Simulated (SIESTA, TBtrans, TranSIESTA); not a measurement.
# Na chain with one C atom in line (relaxed at zero bias, lead layers held): electron transport, part 2 of 4

Which level of theory is enough for the transmission of Na chain with one C atom in line (relaxed at zero bias, lead layers held)? The current runs along the third cell vector; the first and last atoms are layers of the leads.

SIESTA 5.4.2, TranSIESTA 5.4.2 and TBtrans 5.4.2; PBE, numerical atomic orbitals (DZP), PseudoDojo norm-conserving files converted to PSML; other levels are named step by step (the session's first sound run).

So far. Step 2 (Relaxing the channel): The path lists 29 of the run's 30 geometries; the energy of the last one is missing from the table. From the first geometry to the last the energy changes by -0.183 eV. Step 3 (Bulk run of the lead): SIESTA lists orbital radii in bohr. The longest on the lead's atoms, 8.81 bohr, is 4.66 Å, so two such orbitals overlap up to 9.32 Å; the nearest atoms of layers two apart are 13.20 Å apart.

## Step 4: The junction at zero bias, case PBE, DZP

This step: PBE, numerical atomic orbitals (DZP), PseudoDojo norm-conserving files converted to PSML; open system by non-equilibrium Green functions (TranSIESTA 5.4.2).

System of this step: Na chain with one C atom in line as built, then relaxed. The cell holds 11 atoms: 10 Na and 1 C. Its edges and angles: a = 9.000 Å, b = 9.000 Å, c = 33.988 Å, α = 90.0°, β = 90.0°, γ = 90.0°. Regions: left electrode layer, 3 atoms (3 Na); scattering region, 5 atoms (4 Na and 1 C); right electrode layer, 3 atoms (3 Na). Vacuum lies along a and b. The structure's axis is c.

Now the junction itself. A periodic cycle gives a start, then the density is found from Green functions with open boundaries, summed on a complex contour that starts below the deepest valence shell.

Input file DEV.fdf:

```
SystemLabel DEV
NumberOfAtoms 11
NumberOfSpecies 2
%block ChemicalSpeciesLabel
  1 11 Na
  2 6 C
%endblock ChemicalSpeciesLabel
LatticeConstant 1.0 Ang
%block LatticeVectors
  9.000000 0.000000 0.000000
  0.000000 9.000000 0.000000
  0.000000 0.000000 33.988400
%endblock LatticeVectors
AtomicCoordinatesFormat Ang
%block AtomicCoordinatesAndAtomicSpecies
  4.500000 4.500000 1.650000 1
  4.500000 4.500000 4.950000 1
  4.500000 4.500000 8.250000 1
  4.500000 4.500000 11.372530 1
  4.500000 4.500000 14.659329 1
  4.500000 4.500000 16.994198 2
  4.500000 4.500000 19.329071 1
  4.500000 4.500000 22.615872 1
  4.500000 4.500000 25.738400 1
  4.500000 4.500000 29.038400 1
  4.500000 4.500000 32.338400 1
%endblock AtomicCoordinatesAndAtomicSpecies
XC.Functional GGA
XC.Authors PBE
PAO.BasisSize DZP
PAO.EnergyShift 0.01 Ry
PAO.SplitNorm 0.15
Mesh.Cutoff 300 Ry
ElectronicTemperature 300 K
Spin non-polarized
MaxSCFIterations 200
SCF.MustConverge true
SCF.DM.Tolerance 0.002
SCF.H.Tolerance 0.03 eV
TS.SCF.DM.Tolerance 0.0001
TS.SCF.H.Tolerance 2.205e-04 Ry
SCF.Mixer.Method Pulay
SCF.Mixer.Weight 0.1
SCF.Mixer.History 10
WriteMullikenPop 1
%block kgrid.MonkhorstPack
  1 0 0 0.0
  0 1 0 0.0
  0 0 5 0.0
%endblock kgrid.MonkhorstPack
%block TS.Elecs
  Left
  Right
%endblock TS.Elecs
%block TS.Elec.Left
  HS ELEC.TSHS
  DM-init bulk
  chemical-potential Left
  semi-inf-direction -A3
  electrode-position 1
  bulk true
  Eta 0.0001 eV
  Out-of-core true
  tbt.Out-of-core false
%endblock TS.Elec.Left
%block TS.Elec.Right
  HS ELEC.TSHS
  DM-init bulk
  chemical-potential Right
  semi-inf-direction +A3
  electrode-position end -1
  bulk true
  Eta 0.0001 eV
  Out-of-core true
  tbt.Out-of-core false
%endblock TS.Elec.Right
%block TS.ChemPots
  Left
  Right
%endblock TS.ChemPots
%block TS.ChemPot.Left
  mu V/2
  contour.eq
    begin
      C-Left
      T-Left
    end
%endblock TS.ChemPot.Left
%block TS.Contour.C-Left
  part circle
  from -80.0 eV + V/2 to -10 kT + V/2
  points 40
  method g-legendre
%endblock TS.Contour.C-Left
%block TS.Contour.T-Left
  part tail
  from prev to inf
  points 10
  method g-fermi
%endblock TS.Contour.T-Left
%block TS.ChemPot.Right
  mu -V/2
  contour.eq
    begin
      C-Right
      T-Right
    end
%endblock TS.ChemPot.Right
%block TS.Contour.C-Right
  part circle
  from -80.0 eV - V/2 to -10 kT - V/2
  points 40
  method g-legendre
%endblock TS.Contour.C-Right
%block TS.Contour.T-Right
  part tail
  from prev to inf
  points 10
  method g-fermi
%endblock TS.Contour.T-Right
TS.Elecs.Neglect.Principal true
TS.Contours.Eq.Pole 2.5 eV
%block TS.Contours.nEq
  neq
%endblock TS.Contours.nEq
%block TS.Contour.nEq.neq
  part line
  from -|V|/2 - 5 kT to |V|/2 + 5 kT
  delta 0.02 eV
  method mid-rule
%endblock TS.Contour.nEq.neq
SaveElectrostaticPotential true
DM.UseSaveDM true
SolutionMethod transiesta
TS.Voltage 0 eV
TS.SCF.dQ.Converge false
TS.Contours.nEq.Eta 0.005 eV
```

Command:

```console
$ OMP_NUM_THREADS=1 mpirun -n 4 siesta DEV.fdf > dzp.scf0.out
```

Output:

```text
[set-up: chosen lines alone; mixer, timer, moment and ruler lines and repeats of a warning are left out throughout]
                           *  WELCOME TO SIESTA  *
reinit: Reading from file DEV.fdf
reinit: System Label: DEV
Semicore shell(s) with  8 electrons included in the valence for Na
# WARNING: This information might be incomplete!
siesta: System type = bulk
initatomlists: Number of atoms, orbitals, and projectors:     11   103    88
redata: Spin configuration                          = none
redata: Mesh Cutoff                                 =   300.0000 Ry
redata: Max. number of SCF Iter                     =      200
Total number of electrons:    94.000000
siesta: k-grid: Number of k-points = 3
ts: Voltage                                         =    0.0000 Volts
ts: Electronic temperature                          =  300.000000 K
ts: Solution method                                 =    BTD
ts:           >> Electrodes <<
ts: >> Left
ts:   Semi-infinite direction for electrode         = negative wrt. E3
ts:   Chemical shift                                =    0.000000 eV
ts:   Electronic temperature                        =  300.000000 K
ts:   Bulk H, S in electrode region                 =    T
ts: >> Right
ts:   Semi-infinite direction for electrode         = positive wrt. E3
ts:   Chemical shift                                =    0.000000 eV
ts:   Electronic temperature                        =  300.000000 K
ts:   Bulk H, S in electrode region                 =    T
ts:            >> Residual contour <<
ts:    Number of poles                              =   16
ts:          >> Equilibrium contour <<
 Left principal cell is perfect!
 Right principal cell is perfect!
Attempting to read DM, EDM from TSDE file... Failed...
Attempting to read DM from file... Failed...
transiesta: Initialization run using siesta
InitMesh: MESH = 96 x 96 x 360 = 3317760
InitMesh: Mesh cutoff (required, used) =   300.000   310.060 Ry
[...]
iscf     Eharris(eV)        E_KS(eV)     FreeEng(eV)     dDmax    Ef(eV) dHmax(eV)
   scf:    1   -12387.635641   -12516.757967   -12516.761467  1.283080 -3.049363 60.402739
   scf:    2   -12167.258068   -12488.545306   -12488.547375  1.949601 -1.198835 71.976957
   scf:    3   -12589.789361   -12580.903801   -12580.994448  1.183281 -2.462667  4.884901
   scf:    4   -12574.697085   -12578.914307   -12578.992346  0.320360 -2.577020 11.192163
   scf:    5   -12572.367613   -12579.705669   -12579.779296  0.549385 -2.771926  9.742256
   scf:    6   -12498.937291   -12557.893203   -12557.897238  1.013254 -2.195188 36.194727
   scf:    7   -12566.693307   -12562.434942   -12562.438308  0.108201 -2.280697 32.211074
   scf:    8   -12563.445867   -12579.421573   -12579.502187  1.055133 -2.776906  9.870534
   scf:    9   -12569.134545   -12578.809819   -12578.887527  0.552799 -2.588139 11.991200
   scf:   10   -12574.429945   -12580.267306   -12580.343194  0.501466 -2.788250  7.893051
   scf:   11   -12580.937714   -12581.410645   -12581.497148  0.236643 -2.684467  1.325911
   scf:   12   -12581.348297   -12581.431471   -12581.517321  0.063223 -2.692003  0.953040
   scf:   13   -12580.902987   -12581.225160   -12581.308786  0.066068 -2.720982  3.477528
   scf:   14   -12581.426545   -12581.450595   -12581.537144  0.094747 -2.686915  0.190222
   scf:   15   -12581.451374   -12581.451249   -12581.537727  0.004339 -2.688205  0.036793
   scf:   16   -12581.427281   -12581.443120   -12581.529817  0.015869 -2.686816  0.649322
   scf:   17   -12581.099894   -12581.352781   -12581.437673  0.080142 -2.713077  2.301527
   scf:   18   -12581.483541   -12581.436556   -12581.522561  0.038345 -2.699856  0.896063
   scf:   19   -12581.454968   -12581.450936   -12581.537344  0.019779 -2.693973  0.152571
   scf:   20   -12581.451426   -12581.451238   -12581.537680  0.002187 -2.693349  0.074890
   scf:   21   -12581.451269   -12581.451254   -12581.537699  0.000166 -2.693301  0.067880
   scf:   22   -12581.451265   -12581.451260   -12581.537705  0.000081 -2.693310  0.065271
   scf:   23   -12581.451122   -12581.451279   -12581.537767  0.002551 -2.692618  0.031991
   scf:   24   -12581.451326   -12581.451313   -12581.537787  0.000857 -2.692907  0.000769
SCF Convergence by DM+H criterion
max |DM_out - DM_in|         :     0.0008565122
max |H_out - H_in|      (eV) :     0.0007688411
SCF cycle converged after 24 iterations
[...]
*  WELCOME TO TRANSIESTA  *
[...]
transiesta: Initializing bulk DM in electrodes.
[...]
transiesta: Charge distribution, target =     94.00000
Total charge                  [Q]  :     94.05461
Device                        [D]  :     39.65670
Left                          [E1] :    26.67023
Left                 / device [C1] :     0.36384
Right                         [E2] :    26.67023
Right                / device [C2] :     0.36384
Other                         [O]  :      0.32977
Excess charge                [dQ]  :  5.46101E-02
[... further lines left out ...]
ts-q:    39.877    26.670     0.299    26.670     0.299  0.145E+00
ts-scf:   14   -14716.851213   -14716.555902   -14716.555902  0.070450 -2.692907  0.756352
ts-q:    39.846    26.670     0.299    26.670     0.299  0.114E+00
ts-scf:   15   -14716.398700   -14716.477381   -14716.477381  0.016364 -2.692907  0.221512
ts-q:    39.858    26.670     0.299    26.670     0.299  0.126E+00
ts-scf:   16   -14716.538536   -14716.509705   -14716.509705  0.006328 -2.692907  0.435500
ts-q:    39.843    26.670     0.299    26.670     0.299  0.111E+00
ts-scf:   17   -14716.431023   -14716.469774   -14716.469774  0.006873 -2.692907  0.181048
ts-q:    39.913    26.670     0.299    26.670     0.299  0.181E+00
ts-scf:   18   -14716.741112   -14716.632625   -14716.632625  0.032930 -2.692907  1.381826
ts-q:    39.875    26.670     0.299    26.670     0.299  0.142E+00
ts-scf:   19   -14716.470913   -14716.551158   -14716.551158  0.020870 -2.692907  0.700285
ts-q:    39.827    26.670     0.299    26.670     0.299  0.943E-01
ts-scf:   20   -14716.294895   -14716.427625   -14716.427625  0.030783 -2.692907  0.156106
ts-q:    39.840    26.670     0.299    26.670     0.299  0.108E+00
ts-scf:   21   -14716.496547   -14716.463611   -14716.463611  0.008515 -2.692907  0.079604
ts-q:    39.835    26.670     0.299    26.670     0.299  0.103E+00
ts-scf:   22   -14716.436298   -14716.449701   -14716.449701  0.003161 -2.692907  0.009433
ts-q:    39.836    26.670     0.299    26.670     0.299  0.103E+00
ts-scf:   23   -14716.453281   -14716.451544   -14716.451544  0.000390 -2.692907  0.004040
ts-q:    39.836    26.670     0.299    26.670     0.299  0.103E+00
ts-scf:   24   -14716.450084   -14716.450797   -14716.450797  0.000158 -2.692907  0.000395
ts-q:    39.836    26.670     0.299    26.670     0.299  0.103E+00
ts-scf:   25   -14716.451007   -14716.450908   -14716.450908  0.000060 -2.692907  0.001168
SCF Convergence by DM+H criterion
max |DM_out - DM_in|         :     0.0000600818
max |H_out - H_in|      (eV) :     0.0011678643
     Q(TS) - Q(dev)          :     0.1031510810
SCF cycle converged after 25 iterations
[...]
siesta: E_KS(eV) =           -12581.2051
[...]
Max    0.297269    constrained
[...]
Max    0.297269    constrained
[...]
transiesta: Charge distribution, target =     94.00000
Total charge                  [Q]  :     94.10315
Device                        [D]  :     39.83563
Left                          [E1] :    26.67023
Left                 / device [C1] :     0.29864
Right                         [E2] :    26.67023
Right                / device [C2] :     0.29864
Other                         [O]  :      0.32977
Excess charge                [dQ]  :  1.03151E-01
[...]
siesta: Final energy (eV):
siesta:  Band Struct. =   -2814.521449
siesta:       Kinetic =    7698.043889
siesta:       Hartree =    8978.805438
siesta:         Edftu =       0.000000
siesta:       Eso     =       0.000000
siesta:    Ext. field =       0.000000
siesta:         Exch. =   -1817.632824
siesta:         Corr. =    -101.569758
siesta:     Bulk bias =       0.000000
siesta:   Exch.-corr. =   -1919.202583
siesta:  Ion-electron =  -25992.244668
siesta:       Ion-ion =   -1346.607152
siesta:       Ekinion =       0.000000
siesta: D3 dispersion =       0.000000
siesta:         Total =  -12581.205075
ts:         E-dN  =       0.000000
ts:     Band Stru =   -1136.773818
ts:       Kinetic =    3137.996617
ts:      Ion-elec =  -23567.443228
ts:         Total =  -14716.450908
siesta:         Fermi =      -2.692907
siesta: Atomic forces (eV/Ang):
siesta:      1    0.000000    0.000000   -0.014063
siesta:      2    0.000000    0.000000   -0.120885
siesta:      3    0.000000    0.000000    0.289095
siesta:      4    0.000000    0.000000   -0.297264
siesta:      5    0.000000    0.000000    0.004443
siesta:      6    0.000000    0.000000    0.000018
siesta:      7    0.000000    0.000000   -0.004458
siesta:      8    0.000000    0.000000    0.297269
siesta:      9    0.000000    0.000000   -0.289097
siesta:     10    0.000000    0.000000    0.120885
siesta:     11    0.000000    0.000000    0.014063
siesta: ----------------------------------------
siesta:    Tot    0.000000    0.000000    0.000005
[...]
WARNING: BASIS_ENTHALPY and BASIS_HARRIS_ENTHALPY files are deprecated. They will be removed in future releases.
[...]
Mulliken Atomic Populations:
Atom #   charge [q] valence [e]  Species
     1    -0.000000    9.000000  Na
     2     0.000748    8.999252  Na
     3     0.014814    8.985186  Na
     4    -0.044011    9.044011  Na
     5     0.129997    8.870003  Na
     6    -0.306249    4.306249  C
     7     0.129997    8.870003  Na
     8    -0.044011    9.044011  Na
     9     0.014815    8.985185  Na
    10     0.000748    8.999252  Na
    11     0.000000    9.000000  Na
--------------------
 Total    -0.103151
dhscf: Vacuum level (max, mean) =    0.392227    0.110745 eV
[...]
Job completed
Job completed
```

Elapsed: 48 s, on 4 MPI ranks of Arm Neoverse V1, shared host; peak memory 1.2 GiB.

Numbers from this step:

* orbitals: 103
* excess charge of the open region: 0.103 e

The open region is not held to a fixed charge; it ends 0.10 electron over neutrality, which is much: levels can be shifted.

(Continued in part 3 of 4.)

[Logs are printed without paths, hosts, clocks, repeated set-up lines and the standing remarks that a program may print on its own settings, such as how far it seeks lower states.]

[Hosts, paths, dates, database ids (printed as entryN), source tags and the programs' standing remarks are cut or masked in the printed files.]

[The hand estimate by Mott's formula is printed only where it lies within 25 % of the full integral.]
